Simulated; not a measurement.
## Simulated STM of Pd(100)-p(2x2)-I, hollow site

Wanted: filled- and empty-state images of Pd(100)-p(2x2)-I, hollow site.

Main program and level: unnamed code; plane-wave DFT, PBE, built-in PAW, in the first sound run; inputs show where later runs differ.

## (1) The structure

The cell holds 17 atoms: 16 Pd and 1 I. Its edges and angles: a = 5.501 Å, b = 5.501 Å, c = 24.898 Å, α = 90.0°, β = 90.0°, γ = 90.0°. Vacuum lies along c.

## (2) Relaxing the slab

The structure is relaxed first, because levels and dipoles at a surface follow the positions of the outer atoms.

Input file input.yaml:

```yaml
crystal:
  lattice:
    - [5.5012907576, 0.0, 0.0]
    - [0.0, 5.5012907576, 0.0]
    - [0.0, 0.0, 24.8976466009]
  atoms:
    - { symbol: Pd, position: [0.25, 0.25, 0.3413977287] }
    - { symbol: Pd, position: [0.25, 0.75, 0.3413977287] }
    - { symbol: Pd, position: [0.75, 0.25, 0.3413977287] }
    - { symbol: Pd, position: [0.75, 0.75, 0.3413977287] }
    - { symbol: Pd, position: [0.0, 0.0, 0.4195175619] }
    - { symbol: Pd, position: [0.0, 0.5, 0.4195175619] }
    - { symbol: Pd, position: [0.5, 0.0, 0.4195175619] }
    - { symbol: Pd, position: [0.5, 0.5, 0.4195175619] }
    - { symbol: Pd, position: [0.25, 0.25, 0.4976373952] }
    - { symbol: Pd, position: [0.25, 0.75, 0.4976373952] }
    - { symbol: Pd, position: [0.75, 0.25, 0.4976373952] }
    - { symbol: Pd, position: [0.75, 0.75, 0.4976373952] }
    - { symbol: Pd, position: [0.0, 0.0, 0.5757572284] }
    - { symbol: Pd, position: [0.0, 0.5, 0.5757572284] }
    - { symbol: Pd, position: [0.5, 0.0, 0.5757572284] }
    - { symbol: Pd, position: [0.5, 0.5, 0.5757572284] }
    - { symbol: I, position: [0.25, 0.25, 0.6586022713] }
kpoints:
  mp_grid: { grid: [5, 5, 1] }
hamiltonian:
  xc: pbe
scf:
  occupations: { method: fermi_dirac, width: 0.1 }
  convergence: { dr2_threshold: 1.0e-08 }
efield:
  axis: 3
  dipole_correction: true
  ramp_position: 0.97
  ramp_width: 0.06
relax:
  f_tol: 0.015
  max_steps: 90
  constraints: [{ sites: [0, 1, 2, 3, 4, 5, 6, 7] }]
output:
  write_potential: true
  write_density: true
  volumetric_format: npy
```

Command:

```console
> dft run input.yaml --threads 4 --pin off --max-ram 12288MiB --backend cpu --events-out ev --progress --plain --runs-dir out
```

Numbers of over 12 decimals in the logs are rounded to 6 here.

Log:

```text
Engine: dft, x86_64-unknown-linux-gnu
Pseudopotentials: kind: paw
Pseudopotential: Pd, paw, valence charge 18, recommended cutoff 420 eV (normal), Pd.paw
Pseudopotential: I, paw, valence charge 17, recommended cutoff 420 eV (normal), I.paw
Functional definition: PBE
  parameter kappa = 0.804
  parameter beta = 0.066725
  exchange = pbe_x(kappa = kappa, mu = beta*pi^2/3)
  correlation = pbe_c(beta = beta)
Crystal: 17 atoms, lattice volume = 753.507 Å³
Basis set: ecut = 420 eV, 14663 PW (Γ), exchange–correlation on 80×80×360 points (8 copies of the dense FFT grid, shifted against one another)
Bands: 183, of which v1, the nominal top of the filled ones, is band 153 counted from 1 (152 counted from 0)
Symmetry: 8 space group operations
Space group: P4mm (ITA 99), of the structure as read, at distance tolerance 9.1e-5 Å
k-points: 6 of 25
Non-local potential: Pd, projectors of the file, l = 0: 2, l = 1: 2, l = 2: 2, l = 3: 1
Non-local potential: I, projectors of the file, l = 0: 2, l = 1: 2, l = 2: 2, l = 3: 2
PAW form: soft (Blöchl's): semilocal exchange-correlation on the pseudo side does not see the compensation charge
PAW one-centre angular grid: Pd, 590 points (default); XC on 64 Gauss nodes
PAW one-centre angular grid: I, 590 points (default); XC on 64 Gauss nodes
Initial density: superposition of atomic densities (neutral atoms: chi_scale 0, normalization atom), corrected by the library's trained network
Initial wavefunctions: pseudopotential atomic-orbital guess
Functional: x = pbe(κ = 0.804, μ = 0.219515), c = pbe(β = 0.066725)
SCF iter   1: F=—  HF=-119075.137268 eV  |F-HF|=—  |Δ(HF+E_count)|=         —  Δρ=8.64e-3  dr2=3.76e0  ethr=1.77e-3  p=0.089 e·Å  D=2.14e-2 V/Å  ΔV_dip=-0.53 eV  dr2_dipole=2.50e-1  V_vac-E_F(+/−)=4.29/4.83 eV  ⟨swp⟩=8.0  Hψ=4880  notcnv=0  defer=44
efield: sawtooth ramp at fractional position 0.9700 (set: `efield.ramp_position`, or a place that a band, a saddle search or an elastic batch's reference lends), width 0.0600; the density the first Hamiltonian is built on has a dipole p = 0.089 e·Å; the dipole correction subtracts the counter field D = 2.14e-2 V/Å, which shifts the + side's vacuum level by -0.53 eV against the − side's; the planar-averaged density in the ramp window peaks in size at 1.4e-5 e/Å³
preconditioner: auto → LDOS  [metal: Δε(μ)=0.010 eV  Ē_g=6.787 eV  σ=0.100 eV  W_gap=0.02  n_scr=158 (ndim 8)  ℏωp=17.5 eV  f_vac=0.599  D(μ)=32.96/eV (n_scr^D=306)  β→1.0]
SCF iter   2: F=—  HF=-119075.045123 eV  |F-HF|=—  |Δ(HF+E_count)|=   9.21e-2  Δρ=6.13e-3  dr2=4.50e-1  ethr=1.23e-3  p=0.075 e·Å  D=1.80e-2 V/Å  ΔV_dip=-0.45 eV  dr2_dipole=2.28e-3  V_vac-E_F(+/−)=4.68/5.13 eV  ⟨swp⟩=2.3  Hψ=1327  notcnv=0  defer=91
SCF iter   3: F=—  HF=-119075.017860 eV  |F-HF|=—  |Δ(HF+E_count)|=   2.73e-2  Δρ=2.24e-3  dr2=2.70e-1  ethr=1.47e-4  p=0.059 e·Å  D=1.42e-2 V/Å  ΔV_dip=-0.35 eV  dr2_dipole=1.13e-4  V_vac-E_F(+/−)=4.69/5.04 eV  ⟨swp⟩=2.0  Hψ=1571  notcnv=0  defer=91
SCF iter   4: F=—  HF=-119075.006470 eV  |F-HF|=—  |Δ(HF+E_count)|=   1.14e-2  Δρ=1.20e-3  dr2=3.02e-2  ethr=8.87e-5  p=0.058 e·Å  D=1.39e-2 V/Å  ΔV_dip=-0.35 eV  dr2_dipole=4.58e-3  V_vac-E_F(+/−)=4.76/5.10 eV  ⟨swp⟩=1.3  Hψ=1009  notcnv=0  defer=91
SCF iter   5: F=—  HF=-119075.006578 eV  |F-HF|=—  |Δ(HF+E_count)|=   1.08e-4  Δρ=4.94e-4  dr2=6.33e-3  ethr=9.90e-6  p=0.060 e·Å  D=1.45e-2 V/Å  ΔV_dip=-0.36 eV  dr2_dipole=1.38e-3  V_vac-E_F(+/−)=4.75/5.11 eV  ⟨swp⟩=2.0  Hψ=1358  notcnv=0  defer=91
SCF iter   6: F=—  HF=-119075.006584 eV  |F-HF|=—  |Δ(HF+E_count)|=   5.67e-6  Δρ=1.62e-4  dr2=4.74e-4  ethr=2.08e-6  p=0.062 e·Å  D=1.50e-2 V/Å  ΔV_dip=-0.37 eV  dr2_dipole=5.66e-5  V_vac-E_F(+/−)=4.74/5.11 eV  ⟨swp⟩=2.0  Hψ=1261  notcnv=0  defer=91
SCF iter   7: F=—  HF=-119075.006562 eV  |F-HF|=—  |Δ(HF+E_count)|=   2.14e-5  Δρ=6.82e-5  dr2=1.25e-4  ethr=1.56e-7  p=0.063 e·Å  D=1.52e-2 V/Å  ΔV_dip=-0.38 eV  dr2_dipole=1.15e-6  V_vac-E_F(+/−)=4.74/5.12 eV  ⟨swp⟩=2.0  Hψ=1339  notcnv=0  defer=91
SCF iter   8: F=—  HF=-119075.006573 eV  |F-HF|=—  |Δ(HF+E_count)|=   1.08e-5  Δρ=4.06e-5  dr2=3.00e-5  ethr=4.11e-8  p=0.063 e·Å  D=1.52e-2 V/Å  ΔV_dip=-0.38 eV  dr2_dipole=2.42e-7  V_vac-E_F(+/−)=4.74/5.11 eV  ⟨swp⟩=1.7  Hψ=1101  notcnv=0  defer=91
SCF iter   9: F=—  HF=-119075.006677 eV  |F-HF|=—  |Δ(HF+E_count)|=   1.04e-4  Δρ=1.37e-5  dr2=4.46e-6  ethr=9.83e-9  p=0.063 e·Å  D=1.52e-2 V/Å  ΔV_dip=-0.38 eV  dr2_dipole=1.67e-7  V_vac-E_F(+/−)=4.73/5.11 eV  ⟨swp⟩=2.2  Hψ=1494  notcnv=0  defer=91
SCF iter  10: F=—  HF=-119075.006221 eV  |F-HF|=—  |Δ(HF+E_count)|=   4.56e-4  Δρ=6.44e-6  dr2=5.05e-7  ethr=1.46e-9  p=0.064 e·Å  D=1.53e-2 V/Å  ΔV_dip=-0.38 eV  dr2_dipole=1.04e-8  V_vac-E_F(+/−)=4.73/5.11 eV  ⟨swp⟩=2.2  Hψ=1580  notcnv=0  defer=91
SCF iter  11: F=—  HF=-119075.006222 eV  |F-HF|=—  |Δ(HF+E_count)|=   6.86e-7  Δρ=3.34e-6  dr2=1.91e-7  ethr=1.65e-10  p=0.064 e·Å  D=1.53e-2 V/Å  ΔV_dip=-0.38 eV  dr2_dipole=6.52e-10  V_vac-E_F(+/−)=4.73/5.11 eV  ⟨swp⟩=2.0  Hψ=1514  notcnv=0  defer=91
SCF iter  12: F=—  HF=-119075.006222 eV  |F-HF|=—  |Δ(HF+E_count)|=   1.36e-7  Δρ=2.29e-6  dr2=8.61e-8  ethr=6.28e-11  p=0.064 e·Å  D=1.53e-2 V/Å  ΔV_dip=-0.38 eV  dr2_dipole=1.46e-9  V_vac-E_F(+/−)=4.73/5.11 eV  ⟨swp⟩=2.0  Hψ=1468  notcnv=0  defer=91
SCF iter  13: F=—  HF=-119075.006222 eV  |F-HF|=—  |Δ(HF+E_count)|=   3.51e-8  Δρ=1.22e-6  dr2=2.22e-8  ethr=2.82e-11  p=0.064 e·Å  D=1.53e-2 V/Å  ΔV_dip=-0.38 eV  dr2_dipole=2.23e-10  V_vac-E_F(+/−)=4.73/5.11 eV  ⟨swp⟩=2.3  Hψ=1467  notcnv=0  defer=91
SCF iter  14: F=-119075.006222 eV  HF=-119075.006222 eV  |F-HF|=3.38e-8  |Δ(HF+E_count)|=   4.37e-9  Δρ=3.77e-7  dr2=1.52e-9  ethr=3.28e-12  p=0.064 e·Å  D=1.53e-2 V/Å  ΔV_dip=-0.38 eV  dr2_dipole=6.37e-11  V_vac-E_F(+/−)=4.73/5.11 eV  ⟨swp⟩=9.0  Hψ=6471  notcnv=0
SCF 1 converged in 14 iterations: F = -119075.006222 eV  dr2 = 1.52e-9
  greatest PAW one-centre occupation: 0.999 electrons in one spin orbital (limit 2), on the Pd atom at site 0 (counted from 0), in its partial waves of l = 0
relax step   1: F+E_penalty+E_count = -119075.00622202 eV  Δ(F+E_penalty+E_count) = +0.000e0 eV  max|allowed force component| = 7.077e-1 eV/Å  Δτ_max = 0.0000 Å  (14 SCF iters, accepted)
Initial density: handed on by an earlier stage of this run
Initial wavefunctions: those handed on with the density
iter 1 solved again at ethr=5.05e-4 eV; its pass at ethr=3.10e-3 eV (dr2=1.54e0 eV) is discarded
[...]
preconditioner: auto → LDOS  [metal: Δε(μ)=0.010 eV  Ē_g=6.909 eV  σ=0.100 eV  W_gap=0.03  n_scr=158 (ndim 8)  ℏωp=17.5 eV  f_vac=0.596  D(μ)=31.97/eV (n_scr^D=296)  β→1.0]
SCF iter   2: F=—  HF=-119075.213409 eV  |F-HF|=—  |Δ(HF+E_count)|=   3.94e-4  Δρ=2.81e-4  dr2=3.01e-3  ethr=6.21e-6  p=0.106 e·Å  D=2.56e-2 V/Å  ΔV_dip=-0.64 eV  dr2_dipole=7.77e-4  V_vac-E_F(+/−)=4.48/5.11 eV  ⟨swp⟩=1.5  Hψ=1367  notcnv=0  defer=92
SCF iter   3: F=—  HF=-119075.213344 eV  |F-HF|=—  |Δ(HF+E_count)|=   6.44e-5  Δρ=2.81e-4  dr2=9.72e-4  ethr=9.87e-7  p=0.105 e·Å  D=2.52e-2 V/Å  ΔV_dip=-0.63 eV  dr2_dipole=1.57e-5  V_vac-E_F(+/−)=4.48/5.11 eV  ⟨swp⟩=2.2  Hψ=1677  notcnv=0  defer=92
SCF iter   4: F=—  HF=-119075.213144 eV  |F-HF|=—  |Δ(HF+E_count)|=   2.01e-4  Δρ=5.32e-5  dr2=1.01e-4  ethr=3.19e-7  p=0.105 e·Å  D=2.52e-2 V/Å  ΔV_dip=-0.63 eV  dr2_dipole=1.57e-7  V_vac-E_F(+/−)=4.48/5.11 eV  ⟨swp⟩=2.2  Hψ=1652  notcnv=0  defer=92
SCF iter   5: F=—  HF=-119075.213134 eV  |F-HF|=—  |Δ(HF+E_count)|=   9.91e-6  Δρ=3.01e-5  dr2=2.19e-5  ethr=3.31e-8  p=0.105 e·Å  D=2.52e-2 V/Å  ΔV_dip=-0.63 eV  dr2_dipole=3.25e-9  V_vac-E_F(+/−)=4.49/5.11 eV  ⟨swp⟩=2.7  Hψ=1524  notcnv=0  defer=92
SCF iter   6: F=—  HF=-119075.212796 eV  |F-HF|=—  |Δ(HF+E_count)|=   3.38e-4  Δρ=1.14e-5  dr2=5.05e-6  ethr=7.19e-9  p=0.105 e·Å  D=2.51e-2 V/Å  ΔV_dip=-0.63 eV  dr2_dipole=7.13e-8  V_vac-E_F(+/−)=4.49/5.11 eV  ⟨swp⟩=1.7  Hψ=1069  notcnv=0  defer=91
SCF iter   7: F=—  HF=-119075.212796 eV  |F-HF|=—  |Δ(HF+E_count)|=   4.41e-8  Δρ=4.97e-6  dr2=3.75e-7  ethr=1.66e-9  p=0.104 e·Å  D=2.51e-2 V/Å  ΔV_dip=-0.62 eV  dr2_dipole=7.90e-9  V_vac-E_F(+/−)=4.49/5.11 eV  ⟨swp⟩=2.0  Hψ=1515  notcnv=0  defer=91
SCF iter   8: F=—  HF=-119075.212796 eV  |F-HF|=—  |Δ(HF+E_count)|=   6.01e-7  Δρ=2.23e-6  dr2=7.34e-8  ethr=1.23e-10  p=0.104 e·Å  D=2.51e-2 V/Å  ΔV_dip=-0.62 eV  dr2_dipole=2.92e-11  V_vac-E_F(+/−)=4.49/5.11 eV  ⟨swp⟩=2.0  Hψ=1500  notcnv=0  defer=91
SCF iter   9: F=—  HF=-119075.212796 eV  |F-HF|=—  |Δ(HF+E_count)|=   8.18e-8  Δρ=1.02e-6  dr2=1.63e-8  ethr=2.41e-11  p=0.104 e·Å  D=2.51e-2 V/Å  ΔV_dip=-0.62 eV  dr2_dipole=2.53e-14  V_vac-E_F(+/−)=4.49/5.11 eV  ⟨swp⟩=2.0  Hψ=1506  notcnv=0  defer=91
SCF iter  10: F=-119075.212796 eV  HF=-119075.212796 eV  |F-HF|=9.78e-9  |Δ(HF+E_count)|=   2.91e-8  Δρ=5.83e-7  dr2=6.14e-9  ethr=3.28e-12  p=0.104 e·Å  D=2.51e-2 V/Å  ΔV_dip=-0.62 eV  dr2_dipole=3.29e-11  V_vac-E_F(+/−)=4.49/5.11 eV  ⟨swp⟩=8.8  Hψ=6330  notcnv=0
SCF 4 converged in 10 iterations: F = -119075.212796 eV  dr2 = 6.14e-9
relax step   4: F+E_penalty+E_count = -119075.21279631 eV  Δ(F+E_penalty+E_count) = -2.129e-3 eV  max|allowed force component| = 4.606e-3 eV/Å  Δτ_max = 0.0270 Å  (10 SCF iters, accepted)
NSCF: frozen V_eff on 6 k-points
the band table was solved once a step of the walk had ended and its energy, with any forces and stress, was formed, with the checks that follow a solve (5263 applications of the Hamiltonian). They found nothing against the state; the energy, forces and stress were not computed again (output.eigenvalues in the input reference)
WARN: The output density's exchange-correlation potential varies sharply where the density is thin. Do not read a vacuum level from v_tot or v_xc, or from such a field of the output density. On a cell that repeats whose density bears no net charge and no dipole along the vacuum's axis use v_es (v_loc + v_h of the components); under efield.dipole_correction with no amplitude use v_es + v_field, which holds any externa [...]
SCF converged after 10 iterations
Free energy (F): -119075.212796 eV
Harris-Foulkes:  -119075.212796 eV  (|F-HF|=9.78e-9)
Internal energy: -119074.208021 eV  (E = F + TS)
E sigma→0 (E₀):  -119074.710409 eV
Entropy (-TS):   -1.004775 eV (-59.104 meV/atom)
Fermi energy:    3.519450 eV
Dipole field:    D = 0.025077 V/Å  (p = 0.104424 e·Å, saw-weighted, corrected)
Work function:   Φ+ = 4.4877 eV   Φ− = 5.1120 eV
Levels:          The Fermi level and band energies are counted from a zero that moves with the ramp; work functions are not
--- Per-component energies (eV) ---
  E_band       = -7253.526023
  E_kinetic    = 8404.398270
  E_local      = -532354.057385  (includes V_loc(G=0)·N_el)
  E_nonlocal   = 3391.785092
  E_hartree    = 261248.082366
  E_xc         = -2817.724445
  E_vxc        = -3501.700938  (∫ρ·V_xc dr)
  E_paw        = -64825.487032  (= ΣΔE_a)
  E_vpaw       = -5695.524453  (= ΣTr[D̂ρ^β])
  E_aug_tail   = 0.003559  (compensation charges beyond the density's cutoff)
  E_efield     = 0.001309  (sawtooth field / dipole correction)
  E_vefield    = 5.419917  (∫n·V_field dr)
  E_ewald      = 207878.790244
  E_smearing   = -1.004775  (= −TS)
  E_closure    = 0.000000  (closes the sum)
  Σ components = -119075.212796   (vs F -119075.212796, Δ=0.00e0)
--- Forces (eV/Å), atoms counted from 1 ---
  atom   1  Pd    -0.00000000     0.00000000    -0.26774818
  atom   2  Pd    -0.00000000     0.00000000    -0.19158584
  atom   3  Pd     0.00000000     0.00000000    -0.19158584
  atom   4  Pd    -0.00000000     0.00000000    -0.16638420
  atom   5  Pd    -0.06354795    -0.06354795     0.20271435
  atom   6  Pd    -0.06354795     0.06354795     0.20271435
  atom   7  Pd     0.06354795    -0.06354795     0.20271435
  atom   8  Pd     0.06354795     0.06354795     0.20271435
  atom   9  Pd    -0.00000000     0.00000000     0.00460638
  atom  10  Pd    -0.00000000     0.00000000     0.00153955
  atom  11  Pd    -0.00000000     0.00000000     0.00153955
  atom  12  Pd    -0.00000000     0.00000000    -0.00170924
  atom  13  Pd     0.00046631     0.00046631    -0.00091406
  atom  14  Pd     0.00046631    -0.00046631    -0.00091406
  atom  15  Pd    -0.00046631     0.00046631    -0.00091406
  atom  16  Pd    -0.00046631    -0.00046631    -0.00091406
  atom  17  I     -0.00000000     0.00000000     0.00412572
  max |Σ_I F_I| component: 9.20e-7 eV/Å
--- Band table (eV; the first three rows and the last of 6) ---
  k-point 0: bands = [... 149 lower, 3.4823, 3.5864, 3.5864, 3.8652, 3.8796, 4.0191, 4.1619, 4.7017, ... 26 higher]
  k-point 1: bands = [... 149 lower, 3.4953, 3.4967, 3.5966, 3.5970, 3.6658, 3.7558, 3.8643, 4.0378, ... 26 higher]
  k-point 2: bands = [... 149 lower, 3.3803, 3.4668, 3.4761, 3.5025, 3.5287, 3.5812, 3.6189, 3.7161, ... 26 higher]
  k-point 5: bands = [... 149 lower, 2.9453, 3.2141, 3.3082, 3.4275, 3.4326, 3.4753, 3.5169, 3.8075, ... 26 higher]
--- Relaxed structure (4 steps of the walk, 4 accepted, 0 SCFs on fresh bases) ---
  F+E_penalty+E_count = -119075.21279631 eV   max|allowed force component| = 4.606e-3 eV/Å
  atoms:
    - { symbol: Pd, position: [0.250000, 0.250000, 0.3413977287] }
    - { symbol: Pd, position: [0.250000, 0.750000, 0.3413977287] }
    - { symbol: Pd, position: [0.750000, 0.250000, 0.3413977287] }
    - { symbol: Pd, position: [0.750000, 0.750000, 0.3413977287] }
    - { symbol: Pd, position: [0.0, 0.0, 0.419518] }
    - { symbol: Pd, position: [0.0, 0.500000, 0.419518] }
    - { symbol: Pd, position: [0.500000, 0.0, 0.419518] }
    - { symbol: Pd, position: [0.500000, 0.500000, 0.419518] }
    - { symbol: Pd, position: [0.250000, 0.250000, 0.499264] }
    - { symbol: Pd, position: [0.250000, 0.750000, 0.499885] }
    - { symbol: Pd, position: [0.750000, 0.250000, 0.499885] }
    - { symbol: Pd, position: [0.750000, 0.750000, 0.502158] }
    - { symbol: Pd, position: [-0.00442473, -0.00442473, 0.581629] }
    - { symbol: Pd, position: [-0.00442473, 0.504425, 0.581629] }
    - { symbol: Pd, position: [0.504425, -0.00442473, 0.581629] }
    - { symbol: Pd, position: [0.504425, 0.504425, 0.581629] }
    - { symbol: I, position: [0.250000, 0.250000, 0.655219] }
```

Elapsed: 55 s, on 4 threads of Intel Xeon 6975P-C (Granite Rapids), shared host; peak memory 2.9 GiB.

Relaxation path:

```
step  energy less that of the first step (eV)  largest force component (eV/Å)
   1                                   0.0000                          0.7077
   2                                  -0.2000                          0.1971
   3                                  -0.2044                          0.1534
   4                                  -0.2066                          0.0046
```

The run keeps the 8 symmetry operations that it works with, so distortions that break them were not tested.

The atoms that moved most (Å):

```
atom      dx      dy      dz  length
Pd13  -0.024  -0.024   0.146   0.150
Pd14  -0.024   0.024   0.146   0.150
Pd15   0.024  -0.024   0.146   0.150
Pd16   0.024   0.024   0.146   0.150
Pd12   0.000   0.000   0.113   0.113
 I17   0.000   0.000  -0.084   0.084
Pd11   0.000   0.000   0.056   0.056
Pd10   0.000   0.000   0.056   0.056
```

This step gave:

```
energy at zero smearing        : -119074.7104 eV
work function, upper face      : 4.488 eV
work function, lower face      : 5.112 eV
dipole along the normal        : 0.1044 e·Å
step between the vacuum levels : -0.6244 eV
```

The relaxation took 4 steps and lowered the energy by 0.21 eV; the largest force on the free atoms ends at 0.0046 eV/Å.

The work function of the upper face is 4.49 eV.

(Continued in part 2 of 3.)

[Logs are printed without paths, hosts, clocks, repeated set-up lines and the standing remarks that a program may print on its own settings, such as how far it seeks lower states.]

[Hosts, paths, dates, database ids (printed as entryN), source tags and the programs' standing remarks are cut or masked in the printed files.]
